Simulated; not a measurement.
**Is AlVGa in the AlB2 type a stable metal?**

The plan: relax AlVGa in the AlB2 type, check its phonons, and, if the lattice is stable, compute its Eliashberg function and ρ(T).

Calculated with an electronic-structure code; DFT PBE, scalar-relativistic, plane waves, PAW; PAW set soft_1.

The structure was built from a prototype and need not be the compound's stable phase.

**1. The structure**

Symmetry: P-6m2, No. 187, hexagonal system. The conventional cell has a = 3.802 Å, b = 3.802 Å, c = 3.992 Å, α = 90.00°, β = 90.00°, γ = 120.00°. V has 6 Al at 2.97 Å and 6 Ga at 2.97 Å nearest. Nearest to Al lie 3 Ga at 2.20 Å and 6 V at 2.97 Å. Nearest to Ga lie 3 Al at 2.20 Å and 6 V at 2.97 Å. Farther neighbours are not listed.

**2. Relaxing cell and atoms**

The structure is brought to rest under this functional.

Input file input.yaml:

```yaml
crystal:
  lattice:
    - [3.8021, 0.0, 0.0]
    - [-1.90105, 3.29272, 0.0]
    - [0.0, 0.0, 3.9922]
  atoms:
    - { symbol: V, position: [0.0, 0.0, 0.0] }
    - { symbol: Al, position: [0.33333333, 0.66666667, 0.5] }
    - { symbol: Ga, position: [0.66666667, 0.33333333, 0.5] }
kpoints:
  mp_grid: { grid: [9, 9, 8] }
hamiltonian:
  xc: pbe
  pseudopotentials: { kind: paw, paw: { folder: soft_1 } }
scf:
  occupations: { method: gaussian, width: 0.1 }
output:
  forces: true
  stress: true
  eigenvalues: true
relax:
  adjacent_minimum: "off"
  f_tol: 0.005
  max_steps: 80
  cell: { stress_tol: 0.05 }
```

Run with:

```sh
$ dft run input.yaml --threads 4 --pin off --max-ram 12288MiB --backend cpu --events-out ev --progress --plain --runs-dir out
```

Numbers of over 12 decimals in the logs are rounded to 6 here.

What it wrote:

```text
Engine: dft, x86_64-unknown-linux-gnu
Pseudopotentials: kind: paw
Pseudopotential: V, paw, valence charge 13, recommended cutoff 420 eV (normal), soft_1/V.paw
Pseudopotential: Al, paw, valence charge 3, recommended cutoff 420 eV (normal), soft_1/Al.paw
Pseudopotential: Ga, paw, valence charge 13, recommended cutoff 420 eV (normal), soft_1/Ga.paw
Functional definition: PBE
  parameter kappa = 0.804
  parameter beta = 0.066725
  exchange = pbe_x(kappa = kappa, mu = beta*pi^2/3)
  correlation = pbe_c(beta = beta)
Crystal: 3 atoms, lattice volume = 49.979 Å³
Basis set: ecut = 420 eV, 985 PW (Γ), exchange–correlation on 54×54×54 points (8 copies of the dense FFT grid, shifted against one another)
Bands: 19, of which v1, the nominal top of the filled ones, is band 15 counted from 1 (14 counted from 0)
Symmetry: 12 space group operations
Space group: P-6m2 (ITA 187), of the structure as read, at distance tolerance 3.7e-5 Å
k-points: 60 of 648 (time reversal used)
Non-local potential: V, projectors of the file, l = 0: 3, l = 1: 2, l = 2: 3, l = 3: 1
Non-local potential: Al, projectors of the file, l = 0: 2, l = 1: 2, l = 2: 1
Non-local potential: Ga, projectors of the file, l = 0: 2, l = 1: 2, l = 2: 3, l = 3: 1
PAW form: soft (Blöchl's): semilocal exchange-correlation on the pseudo side does not see the compensation charge
PAW one-centre angular grid: V, 590 points (default); XC on 64 Gauss nodes
PAW one-centre angular grid: Al, 110 points (default); XC on 64 Gauss nodes
PAW one-centre angular grid: Ga, 590 points (default); XC on 64 Gauss nodes
Initial density: superposition of atomic densities (chi_scale 0.1, normalization cell, long waves kept (reshape's long-wave potential 0.00 eV rms))
Initial wavefunctions: pseudopotential atomic-orbital guess
Functional: x = pbe(κ = 0.804, μ = 0.219515), c = pbe(β = 0.066725)
SCF iter   1: F=—  HF=-7231.027080 eV  |F-HF|=—  |Δ(HF+E_count)|=         —  Δρ=3.72e-2  dr2=5.73e-1  ethr=3.10e-3  ⟨swp⟩=4.8  Hψ=4911  notcnv=0
preconditioner: auto → Kerker (q_TF=auto, 2.492 Å⁻¹)  [metal: Δε(μ)=0.018 eV  Ē_g=9.896 eV  σ=0.100 eV  W_gap=0.10  n_scr=20 (ndim 8)  ℏωp=24.1 eV  f_vac=0.000  D(μ)=2.78/eV (n_scr^D=22)]
SCF iter   2: F=—  HF=-7230.887278 eV  |F-HF|=—  |Δ(HF+E_count)|=   1.40e-1  Δρ=2.14e-2  dr2=1.45e-1  ethr=1.98e-3  ⟨swp⟩=2.0  Hψ=2520  notcnv=0
SCF iter   3: F=—  HF=-7230.880491 eV  |F-HF|=—  |Δ(HF+E_count)|=   6.79e-3  Δρ=1.07e-2  dr2=4.17e-2  ethr=5.02e-4  ⟨swp⟩=2.0  Hψ=2030  notcnv=0
SCF iter   4: F=—  HF=-7230.878100 eV  |F-HF|=—  |Δ(HF+E_count)|=   2.39e-3  Δρ=2.99e-3  dr2=3.74e-3  ethr=1.44e-4  ⟨swp⟩=2.0  Hψ=2036  notcnv=0
SCF iter   5: F=—  HF=-7230.877546 eV  |F-HF|=—  |Δ(HF+E_count)|=   5.54e-4  Δρ=7.23e-4  dr2=3.86e-4  ethr=1.29e-5  ⟨swp⟩=1.9  Hψ=1265  notcnv=0
SCF iter   6: F=—  HF=-7230.877482 eV  |F-HF|=—  |Δ(HF+E_count)|=   6.43e-5  Δρ=2.08e-4  dr2=2.44e-5  ethr=1.33e-6  ⟨swp⟩=2.0  Hψ=1713  notcnv=0
SCF iter   7: F=—  HF=-7230.877545 eV  |F-HF|=—  |Δ(HF+E_count)|=   6.37e-5  Δρ=5.57e-5  dr2=1.82e-6  ethr=8.40e-8  ⟨swp⟩=2.1  Hψ=1660  notcnv=0
SCF iter   8: F=—  HF=-7230.877545 eV  |F-HF|=—  |Δ(HF+E_count)|=   1.78e-7  Δρ=2.56e-5  dr2=2.93e-7  ethr=6.26e-9  ⟨swp⟩=2.0  Hψ=1761  notcnv=0
SCF iter   9: F=-7230.877545 eV  HF=-7230.877545 eV  |F-HF|=3.41e-8  |Δ(HF+E_count)|=   3.78e-8  Δρ=1.38e-5  dr2=4.76e-8  ethr=3.45e-10  ⟨swp⟩=4.0  Hψ=3516  notcnv=0
SCF 1 converged in 9 iterations: F = -7230.877545 eV  dr2 = 4.76e-8
  greatest PAW one-centre occupation: 0.999 electrons in one spin orbital (limit 2), on the V atom at site 0 (counted from 0), in its partial waves of l = 0
relax step   1: F+E_penalty+E_count = -7230.87754506 eV  Δ(F+E_penalty+E_count) = +0.000e0 eV  max|allowed force component| = 4.144e-17 eV/Å  Δτ_max = 0.0000 Å  P = +5.116 GPa  Ω = 49.979 Å³  (9 SCF iters, dr2 threshold 1.00e-7 eV, accepted)
Crystal: 3 atoms, lattice volume = 49.755 Å³
Initial density: handed on by an earlier stage of this run
Initial wavefunctions: those handed on with the density
iter 1 solved again at ethr=1.93e-4 eV; its pass at ethr=3.10e-3 eV (dr2=5.59e-2 eV) is discarded
SCF iter   1: F=—  HF=-7231.484435 eV  |F-HF|=—  |Δ(HF+E_count)|=         —  Δρ=8.93e-3  dr2=5.65e-2  ethr=1.93e-4  ⟨swp⟩=1.6  Hψ=7379  notcnv=0
preconditioner: auto → Kerker (q_TF=auto, 2.494 Å⁻¹)  [metal: Δε(μ)=0.010 eV  Ē_g=10.536 eV  σ=0.100 eV  W_gap=0.06  n_scr=20 (ndim 8)  ℏωp=24.1 eV  f_vac=0.000  D(μ)=2.22/eV (n_scr^D=20)]
SCF iter   2: F=—  HF=-7231.479013 eV  |F-HF|=—  |Δ(HF+E_count)|=   5.42e-3  Δρ=4.49e-3  dr2=1.77e-2  ethr=1.93e-4  ⟨swp⟩=1.1  Hψ=1145  notcnv=0
SCF iter   3: F=—  HF=-7231.476575 eV  |F-HF|=—  |Δ(HF+E_count)|=   2.44e-3  Δρ=8.19e-4  dr2=6.31e-4  ethr=6.10e-5  ⟨swp⟩=1.8  Hψ=1205  notcnv=0
SCF iter   4: F=—  HF=-7231.476484 eV  |F-HF|=—  |Δ(HF+E_count)|=   9.16e-5  Δρ=2.83e-4  dr2=3.57e-5  ethr=2.18e-6  ⟨swp⟩=2.0  Hψ=1559  notcnv=0
SCF iter   5: F=—  HF=-7231.476468 eV  |F-HF|=—  |Δ(HF+E_count)|=   1.56e-5  Δρ=9.14e-5  dr2=2.92e-6  ethr=1.23e-7  ⟨swp⟩=2.0  Hψ=1793  notcnv=0
SCF iter   6: F=—  HF=-7231.476468 eV  |F-HF|=—  |Δ(HF+E_count)|=   1.48e-7  Δρ=3.13e-5  dr2=5.31e-7  ethr=1.03e-9  ⟨swp⟩=7.3  Hψ=6232  notcnv=0
SCF iter   7: F=-7231.476468 eV  HF=-7231.476468 eV  |F-HF|=1.67e-7  |Δ(HF+E_count)|=   3.73e-7  Δρ=2.18e-5  dr2=1.49e-7  ethr=1.03e-9  ⟨swp⟩=6.2  Hψ=5384  notcnv=0
SCF 2 converged in 7 iterations: F = -7231.476468 eV  dr2 = 1.49e-7
relax step   2: F+E_penalty+E_count = -7231.47646757 eV  Δ(F+E_penalty+E_count) = -5.989e-1 eV  max|allowed force component| = 5.397e-17 eV/Å  Δτ_max = 0.0000 Å  P = +1.249 GPa  Ω = 49.755 Å³  energy of the carried Pulay correction = +1.531e-4 eV  (7 SCF iters, dr2 threshold 3.00e-7 eV, accepted)
Crystal: 3 atoms, lattice volume = 48.782 Å³
Basis set: ecut = 420 eV, 949 PW (Γ), exchange–correlation on 54×54×54 points (8 copies of the dense FFT grid, shifted against one another)
iter 1 solved again at ethr=1.95e-4 eV; its pass at ethr=3.10e-3 eV (dr2=5.64e-2 eV) is discarded
SCF iter   1: F=—  HF=-7231.911711 eV  |F-HF|=—  |Δ(HF+E_count)|=         —  Δρ=8.69e-3  dr2=5.65e-2  ethr=1.95e-4  ⟨swp⟩=1.3  Hψ=8370  notcnv=0
preconditioner: auto → none  [metal: Δε(μ)=0.039 eV  Ē_g=10.577 eV  σ=0.100 eV  W_gap=0.21  n_scr=8 (ndim 8)  ℏωp=24.4 eV  f_vac=0.000  D(μ)=2.74/eV (n_scr^D=26)]
SCF iter   2: F=—  HF=-7231.904080 eV  |F-HF|=—  |Δ(HF+E_count)|=   7.63e-3  Δρ=3.53e-3  dr2=9.69e-3  ethr=1.95e-4  ⟨swp⟩=1.3  Hψ=1205  notcnv=0
SCF iter   3: F=—  HF=-7231.903278 eV  |F-HF|=—  |Δ(HF+E_count)|=   8.03e-4  Δρ=9.24e-4  dr2=1.67e-4  ethr=3.34e-5  ⟨swp⟩=2.0  Hψ=1502  notcnv=0
[...]
[... from here on, the SCF cycles and remarks between the steps are left out ...]
relax step   4: F+E_penalty+E_count = -7232.23573243 eV  Δ(F+E_penalty+E_count) = -3.325e-1 eV  max|allowed force component| = 2.756e-17 eV/Å  Δτ_max = 0.0000 Å  P = -0.518 GPa  Ω = 47.415 Å³  energy of the carried Pulay correction = +1.032e-3 eV  (7 SCF iters, dr2 threshold 3.00e-7 eV, accepted)
relax step   5: F+E_penalty+E_count = -7232.48954733 eV  Δ(F+E_penalty+E_count) = -2.538e-1 eV  max|allowed force component| = 2.043e-17 eV/Å  Δτ_max = 0.0000 Å  P = +0.280 GPa  Ω = 45.897 Å³  energy of the carried Pulay correction = +1.595e-3 eV  (7 SCF iters, dr2 threshold 3.00e-7 eV, accepted)
relax step   6: F+E_penalty+E_count = -7232.73239557 eV  Δ(F+E_penalty+E_count) = -2.428e-1 eV  max|allowed force component| = 1.041e-17 eV/Å  Δτ_max = 0.0000 Å  P = +1.271 GPa  Ω = 44.533 Å³  energy of the carried Pulay correction = +2.123e-3 eV  (6 SCF iters, dr2 threshold 3.00e-7 eV, accepted)
relax step   7: F+E_penalty+E_count = -7232.99813085 eV  Δ(F+E_penalty+E_count) = -2.657e-1 eV  max|allowed force component| = 2.737e-17 eV/Å  Δτ_max = 0.0000 Å  P = +2.879 GPa  Ω = 43.208 Å³  energy of the carried Pulay correction = +2.652e-3 eV  (6 SCF iters, dr2 threshold 3.00e-7 eV, accepted)
relax step   8: F+E_penalty+E_count = -7233.10974284 eV  Δ(F+E_penalty+E_count) = -1.116e-1 eV  max|allowed force component| = 3.084e-18 eV/Å  Δτ_max = 0.0000 Å  P = +4.562 GPa  Ω = 42.468 Å³  energy of the carried Pulay correction = +2.995e-3 eV  (7 SCF iters, dr2 threshold 3.00e-7 eV, accepted)
relax step   9: F+E_penalty+E_count = -7233.12191056 eV  Δ(F+E_penalty+E_count) = -1.217e-2 eV  max|allowed force component| = 8.529e-18 eV/Å  Δτ_max = 0.0000 Å  P = -2.453 GPa  Ω = 44.705 Å³  energy of the carried Pulay correction = +2.222e-3 eV  (6 SCF iters, dr2 threshold 3.00e-7 eV, accepted)
relax step  10: F+E_penalty+E_count = -7233.12915521 eV  Δ(F+E_penalty+E_count) = -7.245e-3 eV  max|allowed force component| = 9.107e-18 eV/Å  Δτ_max = 0.0000 Å  P = +0.067 GPa  Ω = 43.833 Å³  energy of the carried Pulay correction = +2.519e-3 eV  (6 SCF iters, dr2 threshold 3.00e-7 eV, accepted)
relax step  11: F+E_penalty+E_count = -7233.12915729 eV  Δ(F+E_penalty+E_count) = -2.081e-6 eV  max|allowed force component| = 8.095e-18 eV/Å  Δτ_max = 0.0000 Å  P = +0.004 GPa  Ω = 43.854 Å³  energy of the carried Pulay correction = +2.512e-3 eV  (6 SCF iters, dr2 threshold 2.36e-8 eV, accepted)
relax step  12: F+E_penalty+E_count = -7233.14643898 eV  Δ(F+E_penalty+E_count) = -1.728e-2 eV  max|allowed force component| = 8.095e-18 eV/Å  Δτ_max = 0.0000 Å  P = +0.694 GPa  Ω = 43.854 Å³  stress off target by 1.04e0 GPa  SCF on the basis re-selected at this cell (its energy is not comparable with the rows above)  (7 SCF iters)
relax step  13: F+E_penalty+E_count = -7233.14751747 eV  Δ(F+E_penalty+E_count) = -1.078e-3 eV  max|allowed force component| = 6.120e-18 eV/Å  Δτ_max = 0.0000 Å  P = +0.093 GPa  Ω = 44.088 Å³  energy of the carried Pulay correction = -1.280e-4 eV  (6 SCF iters, dr2 threshold 3.00e-7 eV, accepted)
relax step  14: F+E_penalty+E_count = -7233.14751408 eV  Δ(F+E_penalty+E_count) = +3.385e-6 eV  max|allowed force component| = 6.939e-18 eV/Å  Δτ_max = 0.0000 Å  P = +0.003 GPa  Ω = 44.123 Å³  energy of the carried Pulay correction = -1.469e-4 eV  (6 SCF iters, dr2 threshold 3.81e-8 eV, accepted)
iter 1 solved again at ethr=3.97e-8 eV; its pass at ethr=3.10e-3 eV (dr2=1.15e-5 eV) is discarded
SCF iter   1: F=—  HF=-7233.147435 eV  |F-HF|=—  |Δ(HF+E_count)|=         —  Δρ=4.14e-4  dr2=1.57e-6  ethr=3.97e-8  ⟨swp⟩=3.0  Hψ=7835  notcnv=0
preconditioner: auto → none  [metal: Δε(μ)=0.009 eV  Ē_g=11.019 eV  σ=0.100 eV  W_gap=0.05  n_scr=8 (ndim 8)  ℏωp=25.6 eV  f_vac=0.000  D(μ)=2.12/eV (n_scr^D=26)]
SCF iter   2: F=—  HF=-7233.147628 eV  |F-HF|=—  |Δ(HF+E_count)|=   1.92e-4  Δρ=2.07e-4  dr2=3.99e-7  ethr=5.42e-9  ⟨swp⟩=1.2  Hψ=1155  notcnv=0
SCF iter   3: F=—  HF=-7233.147669 eV  |F-HF|=—  |Δ(HF+E_count)|=   4.12e-5  Δρ=6.43e-6  dr2=1.35e-8  ethr=1.37e-9  ⟨swp⟩=2.0  Hψ=1770  notcnv=0
SCF iter   4: F=—  HF=-7233.147669 eV  |F-HF|=—  |Δ(HF+E_count)|=   3.34e-9  Δρ=8.09e-7  dr2=3.41e-10  ethr=4.65e-11  ⟨swp⟩=2.0  Hψ=1733  notcnv=0
iter 5 did not close the SCF: its close was put off for the readings that it lacked (scf_convergence_deferred on its scf_iter line)
SCF iter   5: F=-7233.147669 eV  HF=-7233.147669 eV  |F-HF|=5.46e-12  |Δ(HF+E_count)|=  3.82e-11  Δρ=2.47e-7  dr2=2.19e-11  ethr=1.18e-12  ⟨swp⟩=2.9  Hψ=1821  notcnv=0
SCF iter   6: F=-7233.147669 eV  HF=-7233.147669 eV  |F-HF|=1.82e-12  |Δ(HF+E_count)|=  5.46e-12  Δρ=7.94e-8  dr2=2.62e-12  ethr=1.00e-12  ⟨swp⟩=3.5  Hψ=4409  notcnv=0
SCF 15 converged in 6 iterations: F = -7233.147669 eV  dr2 = 2.62e-12
relax step  15: F+E_penalty+E_count = -7233.14766872 eV  Δ(F+E_penalty+E_count) = -1.546e-4 eV  max|allowed force component| = 2.313e-18 eV/Å  Δτ_max = 0.0000 Å  P = +0.002 GPa  Ω = 44.123 Å³  stress off target by 4.20e-3 GPa  SCF on the basis re-selected at this cell (its energy is not comparable with the rows above)  (6 SCF iters)
basis re-selected at this cell: Δ(F+E_penalty+E_count) = -1.546e-4 eV, ΔP = -0.000 GPa vs the last step (what re-selecting the basis moved, of the pressure what is left beyond the Pulay correction that the steps carried, after the strain that the cell walked since its last selection, with what the two solves' SCF thresholds leave and, on support functions, any second-order correction that the steps lacked; it is no m [...]
SCF converged after 6 iterations
Free energy (F): -7233.147669 eV
Harris-Foulkes:  -7233.147669 eV  (|F-HF|=1.82e-12)
Internal energy: -7233.137054 eV  (E = F + TS)
E sigma→0 (E₀):  -7233.142361 eV
Entropy (-TS):   -0.010615 eV (-3.538 meV/atom)
Fermi energy:    12.467672 eV
--- Per-component energies (eV) ---
  E_band       = -179.974131
  E_kinetic    = 432.118660
  E_local      = -2668.276958  (includes V_loc(G=0)·N_el)
  E_nonlocal   = -0.596859
  E_hartree    = 1456.005193
  E_xc         = -217.146662
  E_vxc        = -232.150415  (∫ρ·V_xc dr)
  E_paw        = -3586.627429  (= ΣΔE_a)
  E_vpaw       = -623.079793  (= ΣTr[D̂ρ^β])
  E_aug_tail   = 0.000810  (compensation charges beyond the density's cutoff)
  E_ewald      = -2648.613809
  E_smearing   = -0.010615  (= −TS)
  E_closure    = -0.000000  (closes the sum)
  Σ components = -7233.147669   (vs F -7233.147669, Δ=0.00e0)
--- Forces (eV/Å), atoms counted from 1 ---
  atom   1  V      0.00000000    -0.00000000     0.00000000
  atom   2  Al     0.00000000    -0.00000000     0.00000000
  atom   3  Ga     0.00000000    -0.00000000     0.00000000
  max |Σ_I F_I| component: 3.01e-17 eV/Å
--- Stress (GPa, compression-positive) ---
        0.004204       0.000000      -0.000000
        0.000000       0.004204       0.000000
       -0.000000       0.000000      -0.001146
  P = ⅓ Tr σ = 0.0024 GPa (0.024 kbar)
--- Band table (eV; the first three rows and the last of 60) ---
  k-point 0: bands = [... 11 lower, 9.2299, 10.9134, 11.2542, 13.2207, 13.2207, 14.1645, 14.1645, 15.8574]
  k-point 1: bands = [... 11 lower, 9.5166, 11.2050, 11.5543, 12.5434, 12.5434, 14.9759, 14.9759, 15.8492]
  k-point 2: bands = [... 11 lower, 10.3310, 11.3329, 11.7181, 11.7181, 12.4665, 15.2953, 15.5486, 15.5486]
  k-point 59: bands = [... 11 lower, 9.4752, 9.8839, 10.9270, 12.5981, 13.5667, 13.6400, 13.8295, 14.6155]
--- Relaxed structure (13 steps of the walk, 13 accepted, 2 SCFs on fresh bases) ---
  F+E_penalty+E_count = -7233.14766872 eV   max|allowed force component| = 2.313e-18 eV/Å   (the final SCF, on the basis selected at the relaxed cell)
  cell:  # Å, volume = 44.1227 Å³
    - [4.368529, 6.288595604494459e-17, 0]
    - [-2.184265, 3.783257, 0]
    - [0, 0, 2.669690]
  atoms:
    - { symbol: V, position: [0, 0, 0] }
    - { symbol: Al, position: [0.333333, 0.666667, 0.5] }
    - { symbol: Ga, position: [0.666667, 0.333333, 0.5] }
```

It took 21 s on 4 threads of AMD EPYC 7B13 (Zen 3), shared host; peak memory 0.51 GiB; 78 s of CPU time.

This run has no spin polarisation, although V can carry a moment.

Step by step:

```
step  energy less that of the first step (eV)  largest force component (eV/Å)  pressure (GPa)  volume (Å³)
   1                                   0.0000                          0.0000            5.12        49.98
   2                                  -0.5989                          0.0000            1.25        49.75
   3                                  -1.0257                          0.0000           -0.30        48.78
   4                                  -1.3582                          0.0000           -0.52        47.42
   5                                  -1.6120                          0.0000            0.28        45.90
   6                                  -1.8549                          0.0000            1.27        44.53
   7                                  -2.1206                          0.0000            2.88        43.21
   8                                  -2.2322                          0.0000            4.56        42.47
   9                                  -2.2444                          0.0000           -2.45        44.70
  10                                  -2.2516                          0.0000            0.07        43.83
  11                                  -2.2516                          0.0000            0.00        43.85
 12*                                  -2.2689                          0.0000            0.69        43.85
  13                                  -2.2700                          0.0000            0.09        44.09
  14                                  -2.2700                          0.0000            0.00        44.12
 15*                                  -2.2701                          0.0000            0.00        44.12
```

Relaxation steps marked * repeat the geometry before them on a plane-wave basis chosen anew for their cell, so energy and pressure can jump there.

The run keeps the 12 symmetry operations that it works with, so distortions that break them were not tested.

```
     cell as run  before  after   change
           a (Å)   3.802  4.369  +14.9 %
           b (Å)   3.802  4.369  +14.9 %
           c (Å)   3.992  2.670  -33.1 %
volume (Å³/atom)   16.66  14.71  -11.7 %
```

The relaxed structure:

```
V Al Ga
1.0
     4.36853    0.00000    0.00000
    -2.18426    3.78326    0.00000
     0.00000    0.00000    2.66969
V Al Ga
1 1 1
Direct
  0.00000 0.00000 0.00000
  0.33333 0.66667 0.50000
  0.66667 0.33333 0.50000
```

Numbers from this step:

```yaml
pressure: 0.002421 GPa
volume_per_atom: 14.71 Å³/atom
metallic_on_mesh: yes
gap_on_the_k_mesh: 0 eV
```

The largest force is now zero by symmetry and the largest stress component 0.0042 GPa.

**3. Relaxation**

The relaxation is repeated from the new cell as a check.

input.yaml, the sections that differ from step 2:

```yaml
crystal:
  lattice:
    - [4.3685291148, 0.0, 0.0]
    - [-2.1842645574, 3.7832571906, 0.0]
    - [0.0, 0.0, 2.6696900956]
  atoms:
    - { symbol: V, position: [0.0, 0.0, 0.0] }
    - { symbol: Al, position: [0.3333333333, 0.6666666667, 0.5] }
    - { symbol: Ga, position: [0.6666666667, 0.3333333333, 0.5] }
kpoints:
  mp_grid: { grid: [9, 9, 12] }
# hamiltonian, scf, output, relax: as in step 2
```

What it wrote:

```text
[the first part of the log is left out]
  E_vxc        = -232.166959  (∫ρ·V_xc dr)
  E_paw        = -3586.699222  (= ΣΔE_a)
  E_vpaw       = -623.206050  (= ΣTr[D̂ρ^β])
  E_aug_tail   = 0.000808  (compensation charges beyond the density's cutoff)
  E_ewald      = -2649.796101
  E_smearing   = -0.011479  (= −TS)
  E_closure    = 0.000000  (closes the sum)
  Σ components = -7233.154000   (vs F -7233.154000, Δ=0.00e0)
[...]
--- Stress (GPa, compression-positive) ---
        0.001093       0.000000      -0.000000
        0.000000       0.001093      -0.000000
        0.000000      -0.000000       0.002416
  P = ⅓ Tr σ = 0.0015 GPa (0.015 kbar)
--- Band table (eV; the first three rows and the last of 84) ---
[...]
--- Relaxed structure (3 steps of the walk, 3 accepted, 1 SCFs on fresh bases) ---
[...]
cell:  # Å, volume = 44.0865 Å³
    - [4.363919, 0, 0.0]
    - [-2.181959, 3.779265, 0.0]
    - [0.0, 0.0, 2.673140]
  atoms:
    - { symbol: V, position: [0, 0, 0.0] }
    - { symbol: Al, position: [0.333333, 0.666667, 0.5] }
    - { symbol: Ga, position: [0.666667, 0.333333, 0.5] }
```

It took 6.9 s on 4 threads; peak memory 0.51 GiB; 25 s of CPU time.

Step by step:

```
step  energy less that of the first step (eV)  largest force component (eV/Å)  pressure (GPa)  volume (Å³)
   1                                   0.0000                          0.0000           -0.08        44.12
   2                                  -0.0001                          0.0000           -0.02        44.10
   3                                  -0.0001                          0.0000            0.00        44.09
   4                                  -0.0001                          0.0000            0.00        44.09
```

The log counts 1 steps on a newly chosen plane-wave basis, not all of them marked here; energy and pressure can jump at such steps.

```
conventional cell, symmetrised  before  after  change
                         a (Å)   4.369  4.364  -0.1 %
                         b (Å)   4.369  4.364  -0.1 %
                         c (Å)   2.670  2.673  +0.1 %
              volume (Å³/atom)   14.71  14.70  -0.1 %
```

Final coordinates:

```
V Al Ga
1.0
     4.36392    0.00000    0.00000
    -2.18196    3.77926    0.00000
     0.00000    0.00000    2.67314
V Al Ga
1 1 1
Direct
  0.00000 0.00000 0.00000
  0.33333 0.66667 0.50000
  0.66667 0.33333 0.50000
```

Numbers from this step:

```
pressure        : 0.001534 GPa
volume per atom : 14.70 Å³/atom
```

The largest force is now zero by symmetry and the largest stress component 0.0024 GPa.

[end of part 1 of 3]

[Logs are printed without paths, hosts, clocks, repeated set-up lines and the standing remarks that a program may print on its own settings, such as how far it seeks lower states.]

[Hosts, paths, dates, database ids (printed as entryN), source tags and the programs' standing remarks are cut or masked in the printed files.]
